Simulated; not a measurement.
# Pd/BeO/Pd: conductance against the thickness of the layer

How fast does the current through Pd/BeO/Pd fall with each added layer? Both electrodes are Pd fcc(111); the barrier is BeO wurtzite(0001) (whole bilayers). In the first transport cell, after relaxation, the nearest pair of electrode and barrier is Pd–O at 2.79 Å, at a slant, too long for a bond, at the lower face and Pd–O at 2.75 Å, along the normal, at the upper one. A gap without bonds adds to the barrier. All share a net of side 2.748 Å, which strains the lower electrode by -1.4 % and the barrier by +1.4 %, against typed lattice constants near PBE's. The first steps treat the bulk electrodes alone.

Method: PBE DFT, plane waves, PAW files, in the first sound run; inputs show where later runs differ.

### Step 1. The structure

It takes space group R-3m (No. 166, trigonal). Conventional cell: a = 2.748 Å, b = 2.748 Å, c = 6.889 Å, α = 90.00°, β = 90.00°, γ = 120.00°. Pd has 12 Pd at 2.75 to 2.79 Å nearest.

### Step 2. The strained electrode

The electrode is held to the junction's net and relaxed along the normal; its spacing is used for the ideal lead layers.

input.yaml reads:

```yaml
crystal:
  lattice:
    - [2.748, 0.0, 0.0]
    - [-1.374, 2.3798378096, 0.0]
    - [0.0, 0.0, 6.8894378399]
  atoms:
    - { symbol: Pd, position: [0.0, 0.0, 0.0] }
    - { symbol: Pd, position: [0.3333333333, 0.6666666667, 0.3333333333] }
    - { symbol: Pd, position: [0.6666666667, 0.3333333333, 0.6666666667] }
kpoints:
  mp_grid: { grid: [18, 18, 5] }
scf:
  occupations: { method: fermi_dirac, width: 0.1 }
  max_iter: 150
hamiltonian:
  xc: pbe
relax:
  f_tol: 0.01
  max_steps: 40
  cell: { fix: [a, b, angles] }
```

Command:

```sh
dft run input.yaml --threads 4 --pin off --max-ram 10240MiB --backend cpu --events-out ev --progress --plain --runs-dir out
```

Numbers of over 12 decimals in the logs are rounded to 6 here.

Output:

```text
Engine: dft, aarch64-unknown-linux-gnu
Pseudopotentials: kind: paw
Pseudopotential: Pd, paw, valence charge 18, recommended cutoff 420 eV (normal), Pd.paw
Functional definition: PBE
  parameter kappa = 0.804
  parameter beta = 0.066725
  exchange = pbe_x(kappa = kappa, mu = beta*pi^2/3)
  correlation = pbe_c(beta = beta)
Crystal: 3 atoms, lattice volume = 45.056 Å³
Basis set: ecut = 420 eV, 869 PW (Γ), exchange–correlation on 40×40×96 points (8 copies of the dense FFT grid, shifted against one another)
Bands: 33, of which v1, the nominal top of the filled ones, is band 27 counted from 1 (26 counted from 0)
Symmetry: 36 space group operations
Space group: R-3m (ITA 166), of the structure as read, at distance tolerance 3.6e-5 Å
k-points: 165 of 1620
Non-local potential: Pd, projectors of the file, l = 0: 2, l = 1: 2, l = 2: 2, l = 3: 1
PAW form: soft (Blöchl's): semilocal exchange-correlation on the pseudo side does not see the compensation charge
PAW one-centre angular grid: Pd, 590 points (default); XC on 64 Gauss nodes
Initial density: superposition of atomic densities (neutral atoms: chi_scale 0, normalization atom), corrected by the library's trained network
Initial wavefunctions: pseudopotential atomic-orbital guess
Functional: x = pbe(κ = 0.804, μ = 0.219515), c = pbe(β = 0.066725)
SCF iter   1: F=—  HF=-20918.639427 eV  |F-HF|=—  |Δ(HF+E_count)|=         —  Δρ=3.48e-3  dr2=3.95e-3  ethr=1.77e-3  ⟨swp⟩=5.3  Hψ=21997  notcnv=0
preconditioner: auto → Kerker (q_TF=auto, 2.812 Å⁻¹)  [metal: Δε(μ)=0.003 eV  Ē_g=9.459 eV  σ=0.100 eV  W_gap=0.01  n_scr=24 (ndim 8)  ℏωp=30.3 eV  f_vac=0.000  D(μ)=5.92/eV (n_scr^D=82)]
SCF iter   2: F=—  HF=-20918.639481 eV  |F-HF|=—  |Δ(HF+E_count)|=   5.43e-5  Δρ=1.67e-3  dr2=7.81e-4  ethr=7.31e-6  ⟨swp⟩=1.2  Hψ=6956  notcnv=0
SCF iter   3: F=—  HF=-20918.639666 eV  |F-HF|=—  |Δ(HF+E_count)|=   1.84e-4  Δρ=3.80e-4  dr2=4.93e-5  ethr=1.45e-6  ⟨swp⟩=2.3  Hψ=7355  notcnv=0
SCF iter   4: F=—  HF=-20918.639669 eV  |F-HF|=—  |Δ(HF+E_count)|=   3.28e-6  Δρ=7.77e-5  dr2=1.55e-6  ethr=9.12e-8  ⟨swp⟩=2.1  Hψ=7244  notcnv=0
iter 5 did not close the SCF: its close was put off for the readings that it lacked (scf_convergence_deferred on its scf_iter line)
SCF iter   5: F=-20918.639670 eV  HF=-20918.639670 eV  |F-HF|=2.26e-8  |Δ(HF+E_count)|=   8.18e-7  Δρ=1.64e-5  dr2=8.32e-8  ethr=2.87e-9  ⟨swp⟩=2.4  Hψ=7747  notcnv=0
SCF iter   6: F=-20918.639670 eV  HF=-20918.639670 eV  |F-HF|=1.12e-9  |Δ(HF+E_count)|=   2.64e-8  Δρ=3.74e-6  dr2=3.68e-9  ethr=1.54e-10  ⟨swp⟩=2.1  Hψ=16796  notcnv=0
SCF 1 converged in 6 iterations: F = -20918.639670 eV  dr2 = 3.68e-9
  greatest PAW one-centre occupation: 0.999 electrons in one spin orbital (limit 2), on the Pd atom at site 2 (counted from 0), in its partial waves of l = 0
relax step   1: F+E_penalty+E_count = -20918.63966999 eV  Δ(F+E_penalty+E_count) = +0.000e0 eV  max|allowed force component| = 5.043e-27 eV/Å  Δτ_max = 0.0000 Å  P = +3.987 GPa  Ω = 45.056 Å³  fix = [a, b, alpha, beta, gamma]  reactions: a +5.235, b +5.235 GPa  (6 SCF iters, dr2 threshold 1.00e-7 eV, accepted)
Crystal: 3 atoms, lattice volume = 45.384 Å³
Basis set: ecut = 420 eV, 881 PW (Γ), exchange–correlation on 40×40×96 points (8 copies of the dense FFT grid, shifted against one another)
Initial density: handed on by an earlier stage of this run
Initial wavefunctions: those handed on with the density
iter 1 solved again at ethr=1.01e-6 eV; its pass at ethr=3.10e-3 eV (dr2=5.44e-4 eV) is discarded
SCF iter   1: F=—  HF=-20918.640708 eV  |F-HF|=—  |Δ(HF+E_count)|=         —  Δρ=1.74e-3  dr2=5.93e-4  ethr=1.01e-6  ⟨swp⟩=2.0  Hψ=24540  notcnv=0
preconditioner: auto → Kerker (q_TF=auto, 2.808 Å⁻¹)  [metal: Δε(μ)=0.001 eV  Ē_g=9.390 eV  σ=0.100 eV  W_gap=0.00  n_scr=24 (ndim 8)  ℏωp=30.2 eV  f_vac=0.000  D(μ)=5.92/eV (n_scr^D=82)]
SCF iter   2: F=—  HF=-20918.640584 eV  |F-HF|=—  |Δ(HF+E_count)|=   1.24e-4  Δρ=7.53e-4  dr2=1.33e-4  ethr=1.01e-6  ⟨swp⟩=1.0  Hψ=5445  notcnv=0
SCF iter   3: F=—  HF=-20918.640561 eV  |F-HF|=—  |Δ(HF+E_count)|=   2.29e-5  Δρ=1.66e-4  dr2=7.37e-6  ethr=2.45e-7  ⟨swp⟩=2.0  Hψ=8406  notcnv=0
iter 4 did not close the SCF: its close was put off for the readings that it lacked (scf_convergence_deferred on its scf_iter line)
SCF iter   4: F=-20918.640561 eV  HF=-20918.640561 eV  |F-HF|=8.73e-10  |Δ(HF+E_count)|=   5.07e-8  Δρ=2.99e-5  dr2=1.82e-7  ethr=1.36e-8  ⟨swp⟩=2.3  Hψ=7500  notcnv=0
iter 5 did not close the SCF: its close was put off for the readings that it lacked (scf_convergence_deferred on its scf_iter line)
SCF iter   5: F=-20918.640561 eV  HF=-20918.640561 eV  |F-HF|=6.90e-9  |Δ(HF+E_count)|=   2.79e-8  Δρ=9.77e-6  dr2=3.20e-8  ethr=3.38e-10  ⟨swp⟩=2.4  Hψ=9044  notcnv=0
SCF iter   6: F=-20918.640561 eV  HF=-20918.640561 eV  |F-HF|=3.42e-10  |Δ(HF+E_count)|=   9.67e-9  Δρ=3.05e-6  dr2=3.20e-9  ethr=5.92e-11  ⟨swp⟩=2.0  Hψ=13921  notcnv=0
SCF 2 converged in 6 iterations: F = -20918.640561 eV  dr2 = 3.20e-9
relax step   2: F+E_penalty+E_count = -20918.64056095 eV  Δ(F+E_penalty+E_count) = -8.910e-4 eV  max|allowed force component| = 1.411e-26 eV/Å  Δτ_max = 0.0000 Å  P = +2.726 GPa  Ω = 45.384 Å³  energy of the carried Pulay correction = -1.332e-4 eV  fix = [a, b, alpha, beta, gamma]  reactions: a +4.325, b +4.325 GPa  (6 SCF iters, dr2 threshold 3.00e-7 eV, accepted)
Crystal: 3 atoms, lattice volume = 45.305 Å³
iter 1 solved again at ethr=1.17e-7 eV; its pass at ethr=3.10e-3 eV (dr2=6.31e-5 eV) is discarded
SCF iter   1: F=—  HF=-20918.640711 eV  |F-HF|=—  |Δ(HF+E_count)|=         —  Δρ=4.14e-4  dr2=3.38e-5  ethr=1.17e-7  ⟨swp⟩=2.0  Hψ=22480  notcnv=0
preconditioner: auto → Kerker (q_TF=auto, 2.809 Å⁻¹)  [metal: Δε(μ)=0.005 eV  Ē_g=9.391 eV  σ=0.100 eV  W_gap=0.01  n_scr=24 (ndim 8)  ℏωp=30.2 eV  f_vac=0.000  D(μ)=5.93/eV (n_scr^D=82)]
SCF iter   2: F=—  HF=-20918.640714 eV  |F-HF|=—  |Δ(HF+E_count)|=   2.74e-6  Δρ=1.78e-4  dr2=7.26e-6  ethr=6.26e-8  ⟨swp⟩=1.0  Hψ=5445  notcnv=0
SCF iter   3: F=—  HF=-20918.640712 eV  |F-HF|=—  |Δ(HF+E_count)|=   1.63e-6  Δρ=3.97e-5  dr2=4.88e-7  ethr=1.34e-8  ⟨swp⟩=1.0  Hψ=5445  notcnv=0
iter 4 did not close the SCF: its close was put off for the readings that it lacked (scf_convergence_deferred on its scf_iter line)
SCF iter   4: F=-20918.640712 eV  HF=-20918.640712 eV  |F-HF|=4.96e-9  |Δ(HF+E_count)|=   3.99e-8  Δρ=8.92e-6  dr2=1.81e-8  ethr=9.04e-10  ⟨swp⟩=2.1  Hψ=7422  notcnv=0
iter 5 did not close the SCF: its close was put off for the readings that it lacked (scf_convergence_deferred on its scf_iter line)
SCF iter   5: F=-20918.640712 eV  HF=-20918.640712 eV  |F-HF|=9.31e-10  |Δ(HF+E_count)|=   1.15e-9  Δρ=2.94e-6  dr2=2.42e-9  ethr=3.35e-11  ⟨swp⟩=2.1  Hψ=9675  notcnv=0
SCF iter   6: F=-20918.640712 eV  HF=-20918.640712 eV  |F-HF|=1.46e-11  |Δ(HF+E_count)|=   1.02e-9  Δρ=6.00e-7  dr2=1.12e-10  ethr=4.48e-12  ⟨swp⟩=1.0  Hψ=11715  notcnv=0
SCF 3 converged in 6 iterations: F = -20918.640712 eV  dr2 = 1.12e-10
relax step   3: F+E_penalty+E_count = -20918.64071193 eV  Δ(F+E_penalty+E_count) = -1.510e-4 eV  max|allowed force component| = 3.339e-27 eV/Å  Δτ_max = 0.0000 Å  P = +3.022 GPa  Ω = 45.305 Å³  energy of the carried Pulay correction = -1.013e-4 eV  fix = [a, b, alpha, beta, gamma]  reactions: a +4.538, b +4.538 GPa  (6 SCF iters, dr2 threshold 3.00e-7 eV, accepted)
Initial wavefunctions: pseudopotential atomic-orbital guess (no wavefunctions were taken with the density)
iter 1 solved again at ethr=4.35e-9 eV; its pass at ethr=3.10e-3 eV (dr2=2.35e-6 eV) is discarded
SCF iter   1: F=—  HF=-20918.640788 eV  |F-HF|=—  |Δ(HF+E_count)|=         —  Δρ=8.20e-5  dr2=7.89e-8  ethr=4.35e-9  ⟨swp⟩=3.4  Hψ=36192  notcnv=0
SCF iter   2: F=—  HF=-20918.640804 eV  |F-HF|=—  |Δ(HF+E_count)|=   1.61e-5  Δρ=4.17e-5  dr2=1.97e-8  ethr=1.46e-10  ⟨swp⟩=1.5  Hψ=6858  notcnv=0
SCF iter   3: F=—  HF=-20918.640806 eV  |F-HF|=—  |Δ(HF+E_count)|=   2.36e-6  Δρ=2.09e-6  dr2=1.14e-10  ethr=3.65e-11  ⟨swp⟩=1.0  Hψ=5445  notcnv=0
iter 4 did not close the SCF: its close was put off for the readings that it lacked (scf_convergence_deferred on its scf_iter line)
SCF iter   4: F=-20918.640806 eV  HF=-20918.640806 eV  |F-HF|=7.28e-12  |Δ(HF+E_count)|=   5.21e-9  Δρ=1.89e-7  dr2=5.22e-12  ethr=1.00e-12  ⟨swp⟩=1.0  Hψ=5445  notcnv=0
iter 5 did not close the SCF: its close was put off for the readings that it lacked (scf_convergence_deferred on its scf_iter line)
SCF iter   5: F=-20918.640806 eV  HF=-20918.640806 eV  |F-HF|=0.00e0  |Δ(HF+E_count)|=  7.28e-12  Δρ=4.94e-8  dr2=8.17e-13  ethr=1.00e-12  ⟨swp⟩=1.0  Hψ=5445  notcnv=0
iter 6 did not close the SCF: its close was put off for the readings that it lacked (scf_convergence_deferred on its scf_iter line)
SCF iter   6: F=-20918.640806 eV  HF=-20918.640806 eV  |F-HF|=7.28e-12  |Δ(HF+E_count)|=    0.00e0  Δρ=1.08e-8  dr2=4.53e-14  ethr=1.00e-12  ⟨swp⟩=1.0  Hψ=5445  notcnv=0
iter 7 did not close the SCF: its close was put off for the readings that it lacked (scf_convergence_deferred on its scf_iter line)
SCF iter   7: F=-20918.640806 eV  HF=-20918.640806 eV  |F-HF|=0.00e0  |Δ(HF+E_count)|=    0.00e0  Δρ=2.44e-9  dr2=1.69e-15  ethr=1.00e-12  ⟨swp⟩=1.0  Hψ=5445  notcnv=0
SCF iter   8: F=-20918.640806 eV  HF=-20918.640806 eV  |F-HF|=0.00e0  |Δ(HF+E_count)|=    0.00e0  Δρ=3.27e-10  dr2=3.59e-17  ethr=1.00e-12  ⟨swp⟩=1.9  Hψ=12701  notcnv=0
SCF 4 converged in 8 iterations: F = -20918.640806 eV  dr2 = 3.59e-17
relax step   4: F+E_penalty+E_count = -20918.64080634 eV  Δ(F+E_penalty+E_count) = -9.441e-5 eV  max|allowed force component| = 1.047e-28 eV/Å  Δτ_max = 0.0000 Å  P = +3.018 GPa  Ω = 45.305 Å³  fix = [a, b, alpha, beta, gamma]  reactions: a +4.536, b +4.536 GPa  stress off target by 1.70e-2 GPa on what of the cell is left free  SCF on the basis re-selected at this cell (its energy is not comparable with the rows above)  (8 SCF iters)
basis re-selected at this cell: Δ(F+E_penalty+E_count) = -9.441e-5 eV, ΔP = -0.003 GPa vs the last step (what re-selecting the basis moved, of the pressure what is left beyond the Pulay correction that the steps carried, after the strain that the cell walked since its last selection, with what the two solves' SCF thresholds leave and, on support functions, any second-order correction that the steps lacked; it is no m [...]
SCF converged after 8 iterations
Free energy (F): -20918.640806 eV
Harris-Foulkes:  -20918.640806 eV  (|F-HF|=0.00e0)
Internal energy: -20918.452784 eV  (E = F + TS)
E sigma→0 (E₀):  -20918.546795 eV
Entropy (-TS):   -0.188023 eV (-62.674 meV/atom)
Fermi energy:    19.225217 eV
--- Per-component energies (eV) ---
  E_band       = -438.209940
  E_kinetic    = 1540.463779
  E_local      = -5347.484212  (includes V_loc(G=0)·N_el)
  E_nonlocal   = 651.534028
  E_hartree    = 2170.051590
  E_xc         = -505.914677
  E_vxc        = -634.731111  (∫ρ·V_xc dr)
  E_paw        = -11250.607025  (= ΣΔE_a)
  E_vpaw       = -988.096280  (= ΣTr[D̂ρ^β])
  E_aug_tail   = 0.000677  (compensation charges beyond the density's cutoff)
  E_ewald      = -8176.496943
  E_smearing   = -0.188023  (= −TS)
  E_closure    = -0.000000  (closes the sum)
  Σ components = -20918.640806   (vs F -20918.640806, Δ=0.00e0)
--- Forces (eV/Å), atoms counted from 1 ---
  atom   1  Pd     0.00000000     0.00000000    -0.00000000
  atom   2  Pd    -0.00000000     0.00000000     0.00000000
  atom   3  Pd    -0.00000000     0.00000000     0.00000000
  max |Σ_I F_I| component: 9.31e-29 eV/Å
--- Stress (GPa, compression-positive) ---
        4.535976      -0.000000      -0.000000
        0.000000       4.535976      -0.000000
       -0.000000       0.000000      -0.017024
  P = ⅓ Tr σ = 3.0183 GPa (30.183 kbar)
--- Relaxed structure (3 steps of the walk, 3 accepted, 1 SCFs on fresh bases) ---
  F+E_penalty+E_count = -20918.64080634 eV   max|allowed force component| = 1.047e-28 eV/Å   (the final SCF, on the basis selected at the relaxed cell)
  cell:  # Å, volume = 45.3052 Å³
    - [2.748000, 0, 0]
    - [-1.374000, 2.379838, 0]
    - [0, 0, 6.927624]
  atoms:
    - { symbol: Pd, position: [0, 0, 0] }
    - { symbol: Pd, position: [0.333333, 0.666667, 0.333333] }
    - { symbol: Pd, position: [0.666667, 0.333333, 0.666667] }
```

Wall time 8.8 s (4 threads of Arm Neoverse V1, shared host); peak memory 0.47 GiB.

Relaxation path:

```tsv
step	energy less that of the first step (eV)	largest force component (eV/Å)	pressure (GPa)	volume (Å³)
1	0.0000	0.0000	3.99	45.06
2	-0.0009	0.0000	2.73	45.38
3	-0.0010	0.0000	3.02	45.31
4*	-0.0011	0.0000	3.02	45.31
```

Relaxation steps marked * repeat the geometry before them on a plane-wave basis chosen anew for their cell, so energy and pressure can jump there.

The run keeps the 36 symmetry operations that it works with, so distortions that break them were not tested.

```tsv
conventional cell, symmetrised	before	after	change
a (Å)	2.748	2.748	+0.0 %
b (Å)	2.748	2.748	+0.0 %
c (Å)	6.889	6.928	+0.6 %
volume (Å³/atom)	15.02	15.10	+0.6 %
```

Final coordinates:

```cif
data_structure
_symmetry_space_group_name_H-M 'P 1'
_symmetry_Int_Tables_number 1
_cell_length_a 2.7480
_cell_length_b 2.7480
_cell_length_c 6.9276
_cell_angle_alpha 90.000
_cell_angle_beta 90.000
_cell_angle_gamma 120.000
_cell_volume 45.31
loop_
_atom_site_label
_atom_site_type_symbol
_atom_site_fract_x
_atom_site_fract_y
_atom_site_fract_z
_atom_site_occupancy
Pd1 Pd 0.00000 0.00000 0.00000 1
Pd2 Pd 0.33333 0.66667 0.33333 1
Pd3 Pd 0.66667 0.33333 0.66667 1
```

Numbers from this step:

- free energy: -20918.6408 eV
- Fermi energy: 19.23 eV
- pressure: 3.018 GPa

The cell grew by 0.6 % in volume.

(Continued in part 2 of 6.)

[Logs are printed without paths, hosts, clocks, repeated set-up lines and the standing remarks that a program may print on its own settings, such as how far it seeks lower states.]

[Hosts, paths, dates, database ids (printed as entryN), source tags and the programs' standing remarks are cut or masked in the printed files.]
